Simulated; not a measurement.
## Zr8C7N (random rock-salt alloy of ZrC and ZrN): pressure against volume, fitted and tested on a withheld row

System: Zr8C7N (random rock-salt alloy of ZrC and ZrN), 32 Zr, 4 N and 28 C in the cell. Rock-salt ZrC, 2 x 2 x 2 conventional cells, 4 of 32 C sites given to N at random (x = 0.125), lattice by Vegard's rule (a = 4.683 A); displaced by a Gaussian of 0.02 A. From the study “Random rock-salt alloy of ZrC and ZrN: a scan of the volume by script”.

Method: Kohn-Sham DFT, PBE, PAW set soft_1, plane waves. With the ions carried along unrelaxed the modulus tends to lie above the relaxed one.

The atoms were relaxed once at the start and then carried along with the cell. A modulus read from these rows is that of clamped ions, which lies above the relaxed one where the sites aren't fixed by symmetry.

Results; the value marked ? is withheld:

| volume (Å³/atom) | pressure (GPa) |
| --- | --- |
| 12.323 | 12.20 |
| 12.708 | 4.21 |
| 13.094 | -2.65 |
| 13.479 | -8.55 |
| 13.864 | -13.62 |
| 14.249 | -17.97 |
| 14.634 | ? |

Q: What pressure should the row at volume = 14.634 Å³/atom hold? Fit a suitable law to the other rows.

**Law.** The bulk modulus is B = −dP/d ln V, and it changes with volume, so the pressure is fitted as a parabola in u = ln(V/13.479). In symbols, P = c0 + c1 u + c2 u², with pressure in GPa.

**Fit.** Least squares on 6 rows gives c0 = -8.5788, c1 = -192.543 and c2 = 432.987.

| volume (Å³/atom) | u | computed | fit | computed − fit |
| --- | --- | --- | --- | --- |
| 12.323 | -0.089665 | 12.20 | 12.167 | 0.033 |
| 12.708 | -0.058901 | 4.21 | 4.264 | -0.054 |
| 13.094 | -0.028979 | -2.65 | -2.636 | -0.014 |
| 13.479 | 0 | -8.55 | -8.579 | 0.029 |
| 13.864 | 0.028163 | -13.62 | -13.658 | 0.038 |
| 14.249 | 0.055554 | -17.97 | -17.939 | -0.031 |

At V = 13.479, where u = 0, the slope gives B = −dP/d ln V = 193 GPa. The fit crosses zero pressure at u = -0.0408, V = 12.94 Å³/atom.

**Prediction.** At volume = 14.634 Å³/atom, u = 0.082215, so the law predicts -21.482 GPa. The computed value is -21.69 GPa, 0.208 below the prediction (1.0 % of it). The row lies beyond the fitted rows, so this is an extrapolation. The miss is 5.9 times the rms residual of the fit, 0.035.

Measured cost of this study's runs, whether or not they are used above (single point, PBE, Zr8C7N, 64 atoms, k-mesh 2×2×2, cutoff 420 eV): 7 runs, 54 to 66 s each, on 4 threads of Arm Neoverse V2, shared host.

[Hosts, paths, dates, database ids (printed as entryN), source tags and the programs' standing remarks are cut or masked in the printed files.]

[Scripts of this kind were picked in part by their result: those with far moves, changed bonds, near-zero gaps or large misses at database cells are mostly left out.]
